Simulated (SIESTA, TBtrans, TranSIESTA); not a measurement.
## Green-function transport: 11 atomic layers of AlAs(001), As-terminated, between Al(100) leads (relaxed at zero bias, lead layers held)

A study of how the conductance of 11 atomic layers of AlAs(001), As-terminated, between Al(100) leads (relaxed at zero bias, lead layers held) changes with the level of theory. The current runs along the third cell vector; the first and last atoms are layers of the leads.

Method: PBE, numerical atomic orbitals (DZP), PseudoDojo norm-conserving files converted to PSML; other levels are named step by step, in the first sound run; inputs show where later runs differ, in SIESTA 5.4.2, TranSIESTA 5.4.2 and TBtrans 5.4.2.

This is a report of a sequence of runs, with most program output left out.

### 1. Set-up

The cell holds 37 atoms: 31 Al and 6 As. Cell: a = 4.040 Å, b = 4.040 Å, c = 41.480 Å, α = 90.0°, β = 90.0°, γ = 90.0°. Regions: left electrode layer, 8 atoms (8 Al); scattering region, 21 atoms (15 Al and 6 As); right electrode layer, 8 atoms (8 Al). The structure's axis is c.

### 2. Relaxation with the leads held

Contact distances set the coupling to the leads, so they are relaxed before any transport step; the lead layers are held so that they stay copies of the electrode cell.

The input, RELAX.fdf:

```
SystemLabel RELAX
NumberOfAtoms 37
NumberOfSpecies 2
%block ChemicalSpeciesLabel
  1 13 Al
  2 33 As
%endblock ChemicalSpeciesLabel
LatticeConstant 1.0 Ang
%block LatticeVectors
  4.040000 0.000000 0.000000
  0.000000 4.040000 0.000000
  0.000000 0.000000 41.479798
%endblock LatticeVectors
AtomicCoordinatesFormat Ang
%block AtomicCoordinatesAndAtomicSpecies
  0.000000 0.000000 1.010000 1
  2.020000 2.020000 1.010000 1
  2.020000 0.000000 3.030000 1
  0.000000 2.020000 3.030000 1
  0.000000 0.000000 5.050000 1
  2.020000 2.020000 5.050000 1
  2.020000 0.000000 7.070000 1
  0.000000 2.020000 7.070000 1
  0.000000 0.000000 9.090000 1
  2.020000 2.020000 9.090000 1
  2.020000 0.000000 11.110000 1
  0.000000 2.020000 11.110000 1
  0.000000 0.000000 12.548749 2
  2.020000 0.000000 13.984979 1
  2.020000 2.020000 15.421209 2
  0.000000 2.020000 16.857439 1
  0.000000 0.000000 18.293669 2
  2.020000 0.000000 19.729899 1
  2.020000 2.020000 21.166129 2
  0.000000 2.020000 22.602359 1
  0.000000 0.000000 24.038588 2
  2.020000 0.000000 25.474818 1
  2.020000 2.020000 26.911048 2
  2.020000 0.000000 28.349798 1
  0.000000 2.020000 28.349798 1
  0.000000 0.000000 30.369798 1
  2.020000 2.020000 30.369798 1
  2.020000 0.000000 32.389798 1
  0.000000 2.020000 32.389798 1
  0.000000 0.000000 34.409798 1
  2.020000 2.020000 34.409798 1
  2.020000 0.000000 36.429798 1
  0.000000 2.020000 36.429798 1
  0.000000 0.000000 38.449798 1
  2.020000 2.020000 38.449798 1
  2.020000 0.000000 40.469798 1
  0.000000 2.020000 40.469798 1
%endblock AtomicCoordinatesAndAtomicSpecies
XC.Functional GGA
XC.Authors PBE
PAO.BasisSize DZP
PAO.EnergyShift 0.01 Ry
PAO.SplitNorm 0.15
Mesh.Cutoff 250 Ry
ElectronicTemperature 800 K
Spin non-polarized
MaxSCFIterations 70
SCF.MustConverge true
SCF.DM.Tolerance 0.001
SCF.H.Tolerance 0.01 eV
SCF.Mixer.Method Pulay
SCF.Mixer.Weight 0.05
SCF.Mixer.History 10
WriteMullikenPop 1
%block kgrid.MonkhorstPack
  4 0 0 0.0
  0 4 0 0.0
  0 0 1 0.0
%endblock kgrid.MonkhorstPack
Diag.ParallelOverK true
MD.TypeOfRun Broyden
MD.Steps 16
MD.MaxForceTol 0.08 eV/Ang
MD.MaxDispl 0.15 Ang
Geometry.Must.Converge false
WriteForces true
WriteMDXmol true
%block Geometry.Constraints
  atom [1 -- 8]
  atom [30 -- 37]
%endblock Geometry.Constraints
```

Started as:

```bash
$ OMP_NUM_THREADS=1 mpirun -n 4 siesta RELAX.fdf > relax.out
```

Elapsed: 32 min, on 4 MPI ranks of Arm Neoverse N1, shared host; peak memory 1.8 GiB.

The steps of the relaxation:

| step | energy less that of the first step (eV) |
| --- | --- |
| 1 | 0.0000 |
| 2 | -0.4550 |
| 3 | -1.0060 |
| 4 | -1.1216 |
| 5 | -1.1749 |
| 6 | -1.2565 |
| 7 | -1.2719 |
| 8 | -1.3261 |
| 9 | -1.3211 |

The atoms that moved most (Å):

| atom | dx | dy | dz | length |
| --- | --- | --- | --- | --- |
| Al24 | 0.000 | 0.000 | 0.366 | 0.366 |
| Al11 | 0.000 | 0.000 | -0.360 | 0.360 |
| Al27 | 0.000 | 0.000 | 0.194 | 0.194 |
| Al25 | 0.000 | 0.000 | 0.170 | 0.170 |
| Al9 | 0.000 | 0.000 | -0.170 | 0.170 |
| Al14 | 0.000 | 0.000 | 0.167 | 0.167 |
| Al22 | 0.000 | 0.000 | -0.165 | 0.165 |
| Al12 | 0.000 | 0.000 | -0.165 | 0.165 |

Final coordinates:

```xyz
37
Lattice="4.0400 0.0000 0.0000 0.0000 4.0400 0.0000 0.0000 0.0000 41.4798" Properties=species:S:1:pos:R:3 pbc="T T T"
Al    0.0000    0.0000    1.0100
Al    2.0200    2.0200    1.0100
Al    2.0200    0.0000    3.0300
Al    0.0000    2.0200    3.0300
Al    0.0000    0.0000    5.0500
Al    2.0200    2.0200    5.0500
Al    2.0200    0.0000    7.0700
Al    0.0000    2.0200    7.0700
Al    0.0000    0.0000    8.9205
Al    2.0200    2.0200    9.0060
Al    2.0200    0.0000   10.7500
Al    0.0000    2.0200   10.9453
As    0.0000    0.0000   12.6841
Al    2.0200    0.0000   14.1518
As    2.0200    2.0200   15.5481
Al    0.0000    2.0200   16.9487
As    0.0000    0.0000   18.3396
Al    2.0200    0.0000   19.7299
As    2.0200    2.0200   21.1210
Al    0.0000    2.0200   22.5114
As    0.0000    0.0000   23.9126
Al    2.0200    0.0000   25.3099
As    2.0200    2.0200   26.7798
Al    2.0200    0.0000   28.7160
Al    0.0000    2.0200   28.5196
Al    0.0000    0.0000   30.4717
Al    2.0200    2.0200   30.5636
Al    2.0200    0.0000   32.4428
Al    0.0000    2.0200   32.4575
Al    0.0000    0.0000   34.4098
Al    2.0200    2.0200   34.4098
Al    2.0200    0.0000   36.4298
Al    0.0000    2.0200   36.4298
Al    0.0000    0.0000   38.4498
Al    2.0200    2.0200   38.4498
Al    2.0200    0.0000   40.4698
Al    0.0000    2.0200   40.4698
```

Numbers from this step:

```
free energy                            : -19266.1792 eV
Fermi energy                           : -4.296 eV
orbitals                               : 511
largest force component on a free atom : 0.05795 eV/Å
geometry steps                         : 10
```

The path lists 9 of the run's 10 geometries; the energy of the last one is missing from the table. From the first geometry to the last the energy changes by -1.34 eV.

### 3. The electrode

This step: PBE, numerical atomic orbitals (DZP), PseudoDojo norm-conserving files converted to PSML; periodic bulk run (SIESTA 5.4.2).

System of this step: principal layer of the lead. It takes space group Fm-3m (No. 225, cubic). The conventional cell has a = 4.040 Å, b = 4.040 Å, c = 4.040 Å, α = 90.00°, β = 90.00°, γ = 90.00°. Al has 12 Al at 2.86 Å nearest.

The half-infinite leads enter through self-energies, which come from the Hamiltonian of one bulk principal layer. This run also gives the lead's Fermi level, to which the junction is matched.

The input, ELEC.fdf:

```
SystemLabel ELEC
NumberOfAtoms 8
NumberOfSpecies 2
%block ChemicalSpeciesLabel
  1 13 Al
  2 33 As
%endblock ChemicalSpeciesLabel
LatticeConstant 1.0 Ang
%block LatticeVectors
  4.040000 0.000000 0.000000
  0.000000 4.040000 0.000000
  0.000000 0.000000 8.080000
%endblock LatticeVectors
AtomicCoordinatesFormat Ang
%block AtomicCoordinatesAndAtomicSpecies
  0.000000 0.000000 1.010000 1
  2.020000 2.020000 1.010000 1
  2.020000 0.000000 3.030000 1
  0.000000 2.020000 3.030000 1
  0.000000 0.000000 5.050000 1
  2.020000 2.020000 5.050000 1
  2.020000 0.000000 7.070000 1
  0.000000 2.020000 7.070000 1
%endblock AtomicCoordinatesAndAtomicSpecies
XC.Functional GGA
XC.Authors PBE
PAO.BasisSize DZP
PAO.EnergyShift 0.01 Ry
PAO.SplitNorm 0.15
Mesh.Cutoff 250 Ry
ElectronicTemperature 300 K
Spin non-polarized
MaxSCFIterations 200
SCF.MustConverge true
SCF.DM.Tolerance 0.0001
SCF.H.Tolerance 0.001 eV
SCF.Mixer.Method Pulay
SCF.Mixer.Weight 0.05
SCF.Mixer.History 10
WriteMullikenPop 1
%block kgrid.MonkhorstPack
  6 0 0 0.0
  0 6 0 0.0
  0 0 12 0.0
%endblock kgrid.MonkhorstPack
Diag.ParallelOverK true
TS.HS.Save true
TS.DE.Save true
```

Started as:

```bash
$ OMP_NUM_THREADS=1 mpirun -n 4 siesta ELEC.fdf > dzp.lead.out
```

Run time: 26 s. Hardware: 4 MPI ranks; peak memory 0.86 GiB.

This step gave:

```
free energy                                    : -503.9435 eV
Fermi energy                                   : -4.674 eV
orbitals                                       : 104
largest coupling past the next principal layer : 0 eV
```

SIESTA lists orbital radii in bohr. The longest on the lead's atoms, 7.97 bohr, is 4.22 Å, so two such orbitals overlap up to 8.43 Å; the nearest atoms of layers two apart are 10.30 Å apart. The projectors of the pseudopotentials let the Hamiltonian reach a little farther than the overlap.

A principal layer may touch only the next one. The stored Hamiltonian has no element past the next layer.

### 4. The junction at zero bias

This step: PBE, numerical atomic orbitals (DZP), PseudoDojo norm-conserving files converted to PSML; open system by non-equilibrium Green functions (TranSIESTA 5.4.2).

System of this step: 11 atomic layers of AlAs(001), As-terminated, between Al(100) leads as built, then relaxed. The cell holds 37 atoms: 31 Al and 6 As. Its edges and angles: a = 4.040 Å, b = 4.040 Å, c = 41.480 Å, α = 90.0°, β = 90.0°, γ = 90.0°. Regions: left electrode layer, 8 atoms (8 Al); scattering region, 21 atoms (15 Al and 6 As); right electrode layer, 8 atoms (8 Al). The structure's axis is c.

The scattering region is made self-consistent with the leads attached; the density comes from a contour in the complex plane, and the charge is free to flow in or out.

The input, DEV.fdf:

```
SystemLabel DEV
NumberOfAtoms 37
NumberOfSpecies 2
%block ChemicalSpeciesLabel
  1 13 Al
  2 33 As
%endblock ChemicalSpeciesLabel
LatticeConstant 1.0 Ang
%block LatticeVectors
  4.040000 0.000000 0.000000
  0.000000 4.040000 0.000000
  0.000000 0.000000 41.479798
%endblock LatticeVectors
AtomicCoordinatesFormat Ang
%block AtomicCoordinatesAndAtomicSpecies
  0.000000 0.000000 1.010000 1
  2.020000 2.020000 1.010000 1
  2.020000 0.000000 3.030000 1
  0.000000 2.020000 3.030000 1
  0.000000 0.000000 5.050000 1
  2.020000 2.020000 5.050000 1
  2.020000 0.000000 7.070000 1
  0.000000 2.020000 7.070000 1
  0.000000 0.000000 8.920455 1
  2.020000 2.020000 9.006023 1
  2.020000 0.000000 10.750033 1
  0.000000 2.020000 10.945330 1
  -0.000000 -0.000000 12.684081 2
  2.020000 -0.000000 14.151825 1
  2.020000 2.020000 15.548053 2
  0.000000 2.020000 16.948656 1
  -0.000000 -0.000000 18.339592 2
  2.020000 -0.000000 19.729881 1
  2.020000 2.020000 21.121022 2
  -0.000000 2.020000 22.511427 1
  -0.000000 0.000000 23.912558 2
  2.020000 -0.000000 25.309892 1
  2.020000 2.020000 26.779781 2
  2.020000 -0.000000 28.716004 1
  0.000000 2.020000 28.519580 1
  0.000000 0.000000 30.471715 1
  2.020000 2.020000 30.563578 1
  2.020000 0.000000 32.442789 1
  -0.000000 2.020000 32.457539 1
  0.000000 0.000000 34.409798 1
  2.020000 2.020000 34.409798 1
  2.020000 0.000000 36.429798 1
  0.000000 2.020000 36.429798 1
  0.000000 0.000000 38.449798 1
  2.020000 2.020000 38.449798 1
  2.020000 0.000000 40.469798 1
  0.000000 2.020000 40.469798 1
%endblock AtomicCoordinatesAndAtomicSpecies
XC.Functional GGA
XC.Authors PBE
PAO.BasisSize DZP
PAO.EnergyShift 0.01 Ry
PAO.SplitNorm 0.15
Mesh.Cutoff 250 Ry
ElectronicTemperature 300 K
Spin non-polarized
MaxSCFIterations 200
SCF.MustConverge true
SCF.DM.Tolerance 0.002
SCF.H.Tolerance 0.03 eV
TS.SCF.DM.Tolerance 0.0001
TS.SCF.H.Tolerance 2.205e-04 Ry
SCF.Mixer.Method Pulay
SCF.Mixer.Weight 0.05
SCF.Mixer.History 10
WriteMullikenPop 1
%block kgrid.MonkhorstPack
  6 0 0 0.0
  0 6 0 0.0
  0 0 2 0.0
%endblock kgrid.MonkhorstPack
%block TS.Elecs
  Left
  Right
%endblock TS.Elecs
%block TS.Elec.Left
  HS ELEC.TSHS
  DM-init bulk
  chemical-potential Left
  semi-inf-direction -A3
  electrode-position 1
  bulk true
  Eta 0.0001 eV
  Out-of-core true
  tbt.Out-of-core false
%endblock TS.Elec.Left
%block TS.Elec.Right
  HS ELEC.TSHS
  DM-init bulk
  chemical-potential Right
  semi-inf-direction +A3
  electrode-position end -1
  bulk true
  Eta 0.0001 eV
  Out-of-core true
  tbt.Out-of-core false
%endblock TS.Elec.Right
%block TS.ChemPots
  Left
  Right
%endblock TS.ChemPots
%block TS.ChemPot.Left
  mu V/2
  contour.eq
    begin
      C-Left
      T-Left
    end
%endblock TS.ChemPot.Left
%block TS.Contour.C-Left
  part circle
  from -60.0 eV + V/2 to -10 kT + V/2
  points 40
  method g-legendre
%endblock TS.Contour.C-Left
%block TS.Contour.T-Left
  part tail
  from prev to inf
  points 10
  method g-fermi
%endblock TS.Contour.T-Left
%block TS.ChemPot.Right
  mu -V/2
  contour.eq
    begin
      C-Right
      T-Right
    end
%endblock TS.ChemPot.Right
%block TS.Contour.C-Right
  part circle
  from -60.0 eV - V/2 to -10 kT - V/2
  points 40
  method g-legendre
%endblock TS.Contour.C-Right
%block TS.Contour.T-Right
  part tail
  from prev to inf
  points 10
  method g-fermi
%endblock TS.Contour.T-Right
TS.Elecs.Neglect.Principal true
TS.Contours.Eq.Pole 2.5 eV
%block TS.Contours.nEq
  neq
%endblock TS.Contours.nEq
%block TS.Contour.nEq.neq
  part line
  from -|V|/2 - 5 kT to |V|/2 + 5 kT
  delta 0.02 eV
  method mid-rule
%endblock TS.Contour.nEq.neq
Diag.ParallelOverK true
SaveElectrostaticPotential true
DM.UseSaveDM true
SolutionMethod transiesta
TS.Voltage 0 eV
TS.SCF.dQ.Converge false
TS.Contours.nEq.Eta 0.005 eV
```

Started as:

```bash
$ OMP_NUM_THREADS=1 mpirun -n 4 siesta DEV.fdf > dzp.scf0.out
```

Elapsed: 72 min, on 4 MPI ranks; peak memory 1.8 GiB.

The run stopped without converging, so none of its numbers is a property of the system.

The cycle did not converge within its cap.

### 5. Self-consistent junction, 0 V, case periodic cell

This step: PBE, numerical atomic orbitals (DZP), PseudoDojo norm-conserving files converted to PSML; periodic run of the junction (SIESTA 5.4.2).

Changed here: periodic cell. A periodic run needs no contour and no self-energies in its cycle; at zero bias it agrees with the open one where the leads screen well.

Changes to DEV.fdf since step 4:

```diff
@@ -63,6 +63,4 @@
 SCF.MustConverge true
-SCF.DM.Tolerance 0.002
-SCF.H.Tolerance 0.03 eV
-TS.SCF.DM.Tolerance 0.0001
-TS.SCF.H.Tolerance 2.205e-04 Ry
+SCF.DM.Tolerance 0.0001
+SCF.H.Tolerance 0.001 eV
 SCF.Mixer.Method Pulay
@@ -160,5 +158,3 @@
 DM.UseSaveDM true
-SolutionMethod transiesta
-TS.Voltage 0 eV
-TS.SCF.dQ.Converge false
-TS.Contours.nEq.Eta 0.005 eV
+SolutionMethod diagon
+TS.HS.Save true
```

Started as:

```bash
$ OMP_NUM_THREADS=1 mpirun -n 4 siesta DEV.fdf > periodic.scf0.out
```

Wall time 6.6 min (4 MPI ranks); peak memory 1.8 GiB.

Counted from each run's Fermi level, the end layer's on-site energies lie 0.076 eV from those of the bulk electrode, a step that scatters a little.

(Part 1 of 2 ends here.)

[Logs are printed without paths, hosts, clocks, repeated set-up lines and the standing remarks that a program may print on its own settings, such as how far it seeks lower states.]

[Hosts, paths, dates, database ids (printed as entryN), source tags and the programs' standing remarks are cut or masked in the printed files.]
